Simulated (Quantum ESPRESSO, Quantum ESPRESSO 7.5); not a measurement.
# 2H-MoSe2, 1 layer against a metal electrode, stepped through the charge of the slab

What law, if any, do the results for 2H-MoSe2, 1 layer against a metal electrode follow against the charge of the slab?

Program: Quantum ESPRESSO 7.5. Level of theory: plane-wave DFT, PBE, GBRV ultrasoft pseudopotentials (geometry by pw.x at PBE-D3(BJ), GBRV ultrasoft). Results are calculated unless marked as measured.

## 1. The structure

The cell holds 3 atoms: 2 Se and 1 Mo. Cell: a = 3.320 Å, b = 3.320 Å, c = 19.531 Å, α = 90.0°, β = 90.0°, γ = 120.0°. It derives from MoSe2. Vacuum lies along c.

Set-up: The slab is relaxed neutral under PBE-D3(BJ), then held. ESM with bc3: vacuum below and a metal electrode about 6 Å above the top atoms. Fermi-Dirac smearing of 0.004 Ry and a dense mesh. Charges are set per cell from the starting area.

Members 2, 3, 4.5, 6, 7 and 8 took the same steps and show in the table alone.

## 2. Variable-cell relaxation of the reference

What the set-up leaves free in this member is relaxed.

Input file ref.relax.in:

```
&control
  prefix = 'ref.relax'
  outdir = './out'
  pseudo_dir = './pseudo'
  nstep = 80
  forc_conv_thr = 0.0004
  calculation = 'vc-relax'
  etot_conv_thr = 1e-06
/
&system
  ibrav = 0
  nat = 3
  ntyp = 2
  ecutwfc = 50
  ecutrho = 250
  vdw_corr = 'grimme-d3'
  dftd3_version = 4
  occupations = 'smearing'
  smearing = 'fd'
  degauss = 0.004
/
&electrons
  conv_thr = 1e-09
  mixing_beta = 0.4
  electron_maxstep = 120
  mixing_mode = 'plain'
/
&ions
/
&cell
  cell_dofree = '2Dxy'
  press_conv_thr = 0.3
/
ATOMIC_SPECIES
  Se  78.9710  se_pbe_v1.uspp.F.UPF
  Mo  95.9500  mo_pbe_v1.uspp.F.UPF
CELL_PARAMETERS angstrom
  3.32000000000000 0.00000000000000 0.00000000000000
  -1.66000000000000 2.87520434056434 0.00000000000000
  0.00000000000000 0.00000000000000 19.53106367355032
ATOMIC_POSITIONS crystal
  Se  0.333333333300 0.666666666700 0.409603907586
  Mo  0.000000000000 0.000000000000 0.500000000000
  Se  0.333333333300 0.666666666700 0.590396092414
K_POINTS automatic
  12 12 1 0 0 0
```

Launch:

```
> OMP_NUM_THREADS=1 mpirun -n 4 pw.x -nk 4 -in ref.relax.in > ref.relax.out
```

Output:

```text
Program PWSCF v.7.5 starts
[citation notice left out]

     Parallel version (MPI & OpenMP), running on       4 processor cores
     Number of MPI processes:                 4
     Threads/MPI process:                     1

     MPI processes distributed on     1 nodes
[...]
Current dimensions of program PWSCF are:
     Max number of different atomic species (ntypx) = 10
     Max number of k-points (npk) =  40000
     Max angular momentum in pseudopotentials (lmaxx) =  4
     Message from routine setup:
     using ibrav=0 with symmetry is DISCOURAGED, use correct ibrav instead

     K-points division:     npool     =       4
     Subspace diagonalization in iterative solution of the eigenvalue problem:
     a serial algorithm will be used

     G-vector sticks info
     --------------------
     sticks:   dense  smooth     PW     G-vecs:    dense   smooth      PW
     Sum         673     547    163                83921    60137    9901

     Using Slab Decomposition

     bravais-lattice index     =            0
     lattice parameter (alat)  =       6.2739  a.u.
     unit-cell volume          =    1258.1409 (a.u.)^3
     number of atoms/cell      =            3
     number of atomic types    =            2
     number of electrons       =        26.00
     number of Kohn-Sham states=           17
     kinetic-energy cutoff     =      50.0000  Ry
     charge density cutoff     =     250.0000  Ry
     scf convergence threshold =      1.0E-09
     mixing beta               =       0.4000
     number of iterations used =            8  plain     mixing
     energy convergence thresh.=      1.0E-06
     force convergence thresh. =      4.0E-04
     press convergence thresh. =      3.0E-01
     Exchange-correlation= SLA  PW   PBE  PBE
                           (   1   4   3   4   0   0   0)
     nstep                     =           80

     celldm(1)=   6.273891  celldm(2)=   0.000000  celldm(3)=   0.000000
     celldm(4)=   0.000000  celldm(5)=   0.000000  celldm(6)=   0.000000

     crystal axes: (cart. coord. in units of alat)
               a(1) = (   1.000000   0.000000   0.000000 )
               a(2) = (  -0.500000   0.866025   0.000000 )
               a(3) = (   0.000000   0.000000   5.882851 )

     reciprocal axes: (cart. coord. in units 2 pi/alat)
               b(1) = (  1.000000  0.577350 -0.000000 )
               b(2) = (  0.000000  1.154701  0.000000 )
               b(3) = (  0.000000 -0.000000  0.169986 )

     PseudoPot. # 1 for Se read from file:
     ./pseudo/se_pbe_v1.uspp.F.UPF
     Pseudo is Ultrasoft + core correction, Zval =  6.0
     Generated by new atomic code, or converted to UPF format
     Using radial grid of  877 points,  6 beta functions with:
                l(1) =   0
                l(2) =   0
                l(3) =   1
                l(4) =   1
                l(5) =   2
                l(6) =   2
     Q(r) pseudized with  8 coefficients,  rinner =    1.300   1.300   1.300
                                                       1.300   1.300

     PseudoPot. # 2 for Mo read from file:
     ./pseudo/mo_pbe_v1.uspp.F.UPF
     Pseudo is Ultrasoft + core correction, Zval = 14.0
     Generated by new atomic code, or converted to UPF format
     Using radial grid of  889 points,  6 beta functions with:
                l(1) =   0
                l(2) =   0
                l(3) =   1
                l(4) =   1
                l(5) =   2
                l(6) =   2
     Q(r) pseudized with  6 coefficients,  rinner =    1.000   1.000   1.000
                                                       1.000   1.000

     atomic species   valence    mass     pseudopotential
     Se                6.00    78.97100     Se( 1.00)
     Mo               14.00    95.95000     Mo( 1.00)

     12 Sym. Ops. (no inversion) found

   Cartesian axes

     site n.     atom                  positions (alat units)
         1        Se     tau(   1) = (  -0.0000000   0.5773503   2.4096386  )
         2        Mo     tau(   2) = (   0.0000000   0.0000000   2.9414253  )
         3        Se     tau(   3) = (  -0.0000000   0.5773503   3.4732119  )

     --------------------------------------------
     DFT-D3 Dispersion Correction (3-body terms):
     --------------------------------------------
       Reference C6 values for interpolation:

         atom   Coordination number   C6
         Se         0.000           427.35
         Se         0.990           427.57
         Se         1.981           421.05
         Mo         0.000          1691.79
         Mo         1.942          1004.01
         Mo        11.056           674.22

       Values used:

         atom   Coordination number  R0_AB[au]  C6      C8
         Se         3.817            3.332    421.05  29958.36
         Mo         8.778            3.547    674.22  77634.20
         Se         3.817            3.332    421.05  29958.36

         Molecular C6 ( Ry / a.u.^6 ) =      4486.39

     number of k points=    19  Fermi-Dirac smearing, width (Ry)=  0.0040
                       cart. coord. in units 2pi/alat
        k(    1) = (   0.0000000   0.0000000   0.0000000), wk =   0.0138889
        k(    2) = (   0.0000000   0.0962250   0.0000000), wk =   0.0833333
        k(    3) = (   0.0000000   0.1924501   0.0000000), wk =   0.0833333
        k(    4) = (   0.0000000   0.2886751   0.0000000), wk =   0.0833333
        k(    5) = (   0.0000000   0.3849002   0.0000000), wk =   0.0833333
        k(    6) = (   0.0000000   0.4811252   0.0000000), wk =   0.0833333
        k(    7) = (   0.0000000  -0.5773503   0.0000000), wk =   0.0416667
        k(    8) = (   0.0833333   0.1443376   0.0000000), wk =   0.0833333
        k(    9) = (   0.0833333   0.2405626   0.0000000), wk =   0.1666667
        k(   10) = (   0.0833333   0.3367877   0.0000000), wk =   0.1666667
[...]
k(   19) = (   0.3333333   0.5773503   0.0000000), wk =   0.0277778

     Dense  grid:    83921 G-vectors     FFT dimensions: (  32,  32, 192)

     Smooth grid:    60137 G-vectors     FFT dimensions: (  30,  30, 180)

     Estimated max dynamical RAM per process >     138.56 MB

     Estimated total dynamical RAM >     492.78 MB

     Initial potential from superposition of free atoms

     starting charge      25.9988, renormalised to      26.0000

     negative rho (up, down):  2.396E-03 0.000E+00
     Starting wfcs are   21 randomized atomic wfcs

     total cpu time spent up to now is        2.8 secs

     per-process dynamical memory:    76.5 Mb

     Self-consistent Calculation

[...]
Davidson diagonalization with overlap
     ethr =  1.00E-06,  avg # of iterations =  7.9

     negative rho (up, down):  2.356E-03 0.000E+00

     total cpu time spent up to now is       34.0 secs

     total energy              =    -226.76851706 Ry
     estimated scf accuracy    <       0.00089732 Ry

[...]
iteration #  8     ecut=    50.00 Ry     beta= 0.40
[...]
negative rho (up, down):  2.341E-03 0.000E+00

[...]
End of self-consistent calculation

[...]
the Fermi energy is     0.5849 ev

!    total energy              =    -226.76888131 Ry
     estimated scf accuracy    <          1.1E-10 Ry
     smearing contrib. (-TS)   =      -0.00000001 Ry
     internal energy E=F+TS    =    -226.76888130 Ry

     The total energy is F=E-TS. E is the sum of the following terms:
     one-electron contribution =    -973.43770555 Ry
     hartree contribution      =     488.06585342 Ry
     xc contribution           =     -78.78272384 Ry
     ewald contribution        =     337.46006789 Ry
     DFT-D3 Dispersion         =      -0.07437322 Ry

     convergence has been achieved in   8 iterations

     negative rho (up, down):  2.341E-03 0.000E+00

     Forces acting on atoms (cartesian axes, Ry/au):

     atom    1 type  1   force =     0.00000000    0.00000000    0.01922435
     atom    2 type  2   force =     0.00000000    0.00000000    0.00000000
     atom    3 type  1   force =     0.00000000    0.00000000   -0.01922435

     Total force =     0.027187     Total SCF correction =     0.000000

     Computing stress (Cartesian axis) and pressure

     negative rho (up, down):  2.341E-03 0.000E+00
          total   stress  (Ry/bohr**3)                   (kbar)     P=       -9.89
  -0.00005056  -0.00000000  -0.00000000           -7.44       -0.00       -0.00
  -0.00000000  -0.00005056   0.00000000           -0.00       -7.44        0.00
   0.00000000  -0.00000000  -0.00010052            0.00       -0.00      -14.79

     Energy error            =      4.6E-03 Ry
     Gradient error          =      1.9E-02 Ry/Bohr
     Cell gradient error     =      7.4E+00 kbar

     number of scf cycles    =   3
     number of bfgs steps    =   2

     enthalpy           old  =    -226.7642510077 Ry
     enthalpy           new  =    -226.7688813109 Ry

     CASE: enthalpy          _new < enthalpy          _old

     new trust radius        =       0.0575076743 bohr
     new conv_thr            =       0.0000000005 Ry

     new unit-cell volume =   1229.09954 a.u.^3 (   182.13376 Ang^3 )
     density =      2.31477 g/cm^3

CELL_PARAMETERS (angstrom)
   3.281458853  -0.000000000   0.000000000
  -1.640729427   2.841826729   0.000000000
   0.000000000   0.000000000  19.531063674

ATOMIC_POSITIONS (crystal)
Se               0.3333333333        0.6666666667        0.4144480343
Mo              -0.0000000000       -0.0000000000        0.5000000000
Se               0.3333333333        0.6666666667        0.5855519657

[...]
NEW-OLD atomic charge density approx. for the potential
     New effective cutoffs (rho, wfc):  255.40   51.17

     negative rho (up, down):  2.296E-03 0.000E+00

     total cpu time spent up to now is       44.7 secs

     per-process dynamical memory:    78.6 Mb

[...]
!    total energy              =    -226.77009391 Ry
[...]
Total force =     0.003195     Total SCF correction =     0.000004
[...]
number of bfgs steps    =   3
[...]
new trust radius        =       0.0059950453 bohr
[...]
!    total energy              =    -226.77010865 Ry
[...]
Total force =     0.000108     Total SCF correction =     0.000007
[...]
number of bfgs steps    =   4
[...]
new trust radius        =       0.0002375670 bohr
[...]
!    total energy              =    -226.77010869 Ry
[...]
Total force =     0.000034     Total SCF correction =     0.000003
[...]
Self-consistent Calculation

     iteration #  1     ecut=    50.00 Ry     beta= 0.40
     Davidson diagonalization with overlap
     ethr =  1.00E-06,  avg # of iterations = 12.6

     negative rho (up, down):  2.533E-03 0.000E+00

     total cpu time spent up to now is       82.4 secs

     total energy              =    -226.68197163 Ry
     estimated scf accuracy    <       0.23743384 Ry

[...]
iteration # 13     ecut=    50.00 Ry     beta= 0.40
[...]
negative rho (up, down):  2.501E-03 0.000E+00

[...]
End of self-consistent calculation

          k = 0.0000 0.0000 0.0000 (  7289 PWs)   bands (ev):

   -60.9643 -35.1253 -34.9287 -34.9287 -14.4198 -13.4167  -5.6099  -2.2341
    -2.2341  -2.0693  -1.2374  -1.2374  -0.4857   2.7957   2.7957   3.0277
     3.0277

          k = 0.0000 0.0973 0.0000 (  7272 PWs)   bands (ev):

   -60.9626 -35.1214 -34.9470 -34.9328 -14.3229 -13.3629  -5.4906  -2.4847
    -2.3416  -2.1364  -1.3969  -1.1189  -0.5077   2.5133   2.5835   2.8792
     2.9407

          k = 0.0000 0.1946 0.0000 (  7278 PWs)   bands (ev):

   -60.9581 -35.1110 -34.9970 -34.9443 -14.0454 -13.2091  -5.1726  -3.1033
    -2.8775  -1.8632  -1.7754  -1.1701  -0.6485   1.9348   2.2328   2.5304
     3.2635

          k = 0.0000 0.2920 0.0000 (  7310 PWs)   bands (ev):

   -60.9519 -35.0968 -35.0645 -34.9600 -13.6290 -12.9798  -4.8472  -3.7874
    -3.5328  -2.2037  -1.5204  -1.4781  -0.9682   1.6772   2.1641   2.4377
     3.5808

          k = 0.0000 0.3893 0.0000 (  7356 PWs)   bands (ev):

   -60.9457 -35.1312 -35.0825 -34.9755 -13.1530 -12.7227  -5.0891  -4.2266
    -3.9977  -2.5667  -1.8534  -1.1641  -1.0910   1.8041   1.9203   2.8985
     3.7981

          k = 0.0000 0.4866 0.0000 (  7356 PWs)   bands (ev):

   -60.9411 -35.1796 -35.0720 -34.9869 -12.7488 -12.5114  -5.6303  -4.7694
    -3.9756  -2.8035  -2.0364  -1.0116  -0.8242   1.8401   2.0768   3.2910
     3.9102

[...]
the Fermi energy is     0.6232 ev

!    total energy              =    -226.77008826 Ry
     estimated scf accuracy    <          3.5E-12 Ry
     smearing contrib. (-TS)   =      -0.00000001 Ry
     internal energy E=F+TS    =    -226.77008826 Ry

     The total energy is F=E-TS. E is the sum of the following terms:
     one-electron contribution =    -986.20960014 Ry
     hartree contribution      =     494.47384061 Ry
     xc contribution           =     -78.84051992 Ry
     ewald contribution        =     343.88157663 Ry
     DFT-D3 Dispersion         =      -0.07538544 Ry

     convergence has been achieved in  13 iterations

     negative rho (up, down):  2.501E-03 0.000E+00

     Forces acting on atoms (cartesian axes, Ry/au):

     atom    1 type  1   force =    -0.00000000   -0.00000000   -0.00001644
     atom    2 type  2   force =     0.00000000    0.00000000    0.00000000
     atom    3 type  1   force =     0.00000000   -0.00000000    0.00001644

     Total force =     0.000023     Total SCF correction =     0.000001

     Computing stress (Cartesian axis) and pressure

     negative rho (up, down):  2.501E-03 0.000E+00
          total   stress  (Ry/bohr**3)                   (kbar)     P=       -0.09
  -0.00000049   0.00000000   0.00000000           -0.07        0.00        0.00
   0.00000000  -0.00000049   0.00000000            0.00       -0.07        0.00
   0.00000000   0.00000000  -0.00000076            0.00        0.00       -0.11

[...]
=------------------------------------------------------------------------------=
   JOB DONE.
=------------------------------------------------------------------------------=
```

It took 1.7 min on 4 MPI ranks of Intel Xeon Platinum 8488C (Sapphire Rapids), shared host; peak memory 0.72 GiB.

The steps of the relaxation:

| step | energy less that of the first step (eV) | largest force (eV/Å) | volume (Å³) |
| --- | --- | --- | --- |
| 1 | 0.0000 | 1.4849 | 186.44 |
| 2 | -0.0938 | 1.0410 | 185.04 |
| 3 | -0.1568 | 0.4943 | 183.52 |
| 4 | -0.1733 | 0.0581 | 182.13 |
| 5 | -0.1735 | 0.0020 | 182.27 |
| 6 | -0.1735 | 0.0006 | 182.26 |
| 7 | -0.1732 | 0.0004 | 182.26 |

| cell as run | before | after | change |
| --- | --- | --- | --- |
| a (Å) | 3.320 | 3.283 | -1.1 % |
| b (Å) | 3.320 | 3.283 | -1.1 % |

The atoms that moved most (Å, along periodic axes as changes of fractional coordinates times the final cell, across vacuum about the mean position):

| atom | dx | dy | dz | length |
| --- | --- | --- | --- | --- |
| Se3 | 0.000 | 0.000 | -0.092 | 0.092 |
| Se1 | 0.000 | 0.000 | 0.092 | 0.092 |

Final coordinates:

```xyz
3
Lattice="3.2826 0.0000 0.0000 -1.6413 2.8428 0.0000 0.0000 0.0000 19.5311" Properties=species:S:1:pos:R:3
Se    0.0000    1.8952    8.0916
Mo    0.0000    0.0000    9.7655
Se    0.0000    1.8952   11.4395
```

 The last row is no step: it is a fresh SCF in the final cell with a new plane-wave basis, +0 meV from the row before.

This step gave:

* free energy: -3085.3642 eV
* Fermi energy: 0.6232 eV

(Part 1 of 2 ends here.)

[Logs are printed without paths, hosts, clocks, repeated set-up lines and the standing remarks that a program may print on its own settings, such as how far it seeks lower states.]

[Hosts, paths, dates, database ids (printed as entryN), source tags and the programs' standing remarks are cut or masked in the printed files.]

[Maps of the electrostatic potential energy from the unnamed code leave out the sawtooth potential of an applied field or a dipole correction, so their vacuum need not be flat; planar profiles and work functions include it.]
